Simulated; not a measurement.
## Interface layers in Al/LiH/Os: cost of one run

PBE DFT, plane waves, PAW files. The cell holds 18 atoms.

input.yaml

```yaml
crystal:
  lattice:
    - [2.835, 0.0, 0.0]
    - [-1.4175, 2.4551820197, 0.0]
    - [0.0, 0.0, 42.7700616878]
  atoms:
    - { symbol: Al, position: [0.0, 0.0, 0.1870467258] }
    - { symbol: Al, position: [0.33333333, 0.66666667, 0.241872557] }
    - { symbol: Al, position: [0.66666667, 0.33333333, 0.2966983882] }
[... 9 atom lines left out ...]
    - { symbol: Li, position: [0.0, 0.0, 0.6109065143] }
    - { symbol: H, position: [0.33333333, 0.66666667, 0.637975207] }
    - { symbol: Os, position: [0.66666667, 0.33333333, 0.6636941318] }
    - { symbol: Os, position: [0.0, 0.0, 0.7134471793] }
    - { symbol: Os, position: [0.66666667, 0.33333333, 0.7632002268] }
    - { symbol: Os, position: [0.0, 0.0, 0.8129532742] }
magnetization:
  spin_polarized: true
kpoints:
  mp_grid: { grid: [12, 12, 1] }
scf:
  occupations: { method: fermi_dirac, width: 0.1 }
  max_iter: 150
hamiltonian:
  xc: pbe
efield:
  axis: 3
  dipole_correction: true
relax:
  f_tol: 0.04
  max_steps: 60
output:
  forces: true
```

Run with:

```
dft run input.yaml --threads 4 --pin off --max-ram 10240MiB --backend cpu --events-out ev --progress --plain --runs-dir out
```

The cutoff in use is 420 eV. For reference, a run of the same kind (17 atoms, 19 k-points, 64 bands and 5,609 plane waves; 40 SCF cycles) took 39 s and 0.86 GiB on the same hardware.

Q: Estimate wall time and peak memory on 4 threads of Arm Neoverse V1, shared host.

A cutoff of 420 eV is a sphere of radius 10.5 Å⁻¹, so a cell of 298 Å³ holds about V·G³/6π² = 5,818 plane waves. Symmetry cuts the 12×12×1 mesh from 144 to 19 points. The run has 19 k-points, 74 bands, 5,867 plane waves and two spins. Taking the work of a cycle as k-points × spins × bands × plane waves, that is 2.4 times the reference, or 95 s at the reference's 40 cycles. The run needed 42 SCF cycles over 5 ionic steps, which makes it about 100 s. One copy of the wavefunctions takes 0.25 GiB at 16 bytes a coefficient, against 0.1 GiB in the reference; grids, projectors and work arrays come on top. Measured: about 1.8 min, with a peak of 1.2 GiB. The estimate holds within 25 %.

[Logs are printed without paths, hosts, clocks, repeated set-up lines and the standing remarks that a program may print on its own settings, such as how far it seeks lower states.]

[Hosts, paths, dates, database ids (printed as entryN), source tags and the programs' standing remarks are cut or masked in the printed files.]
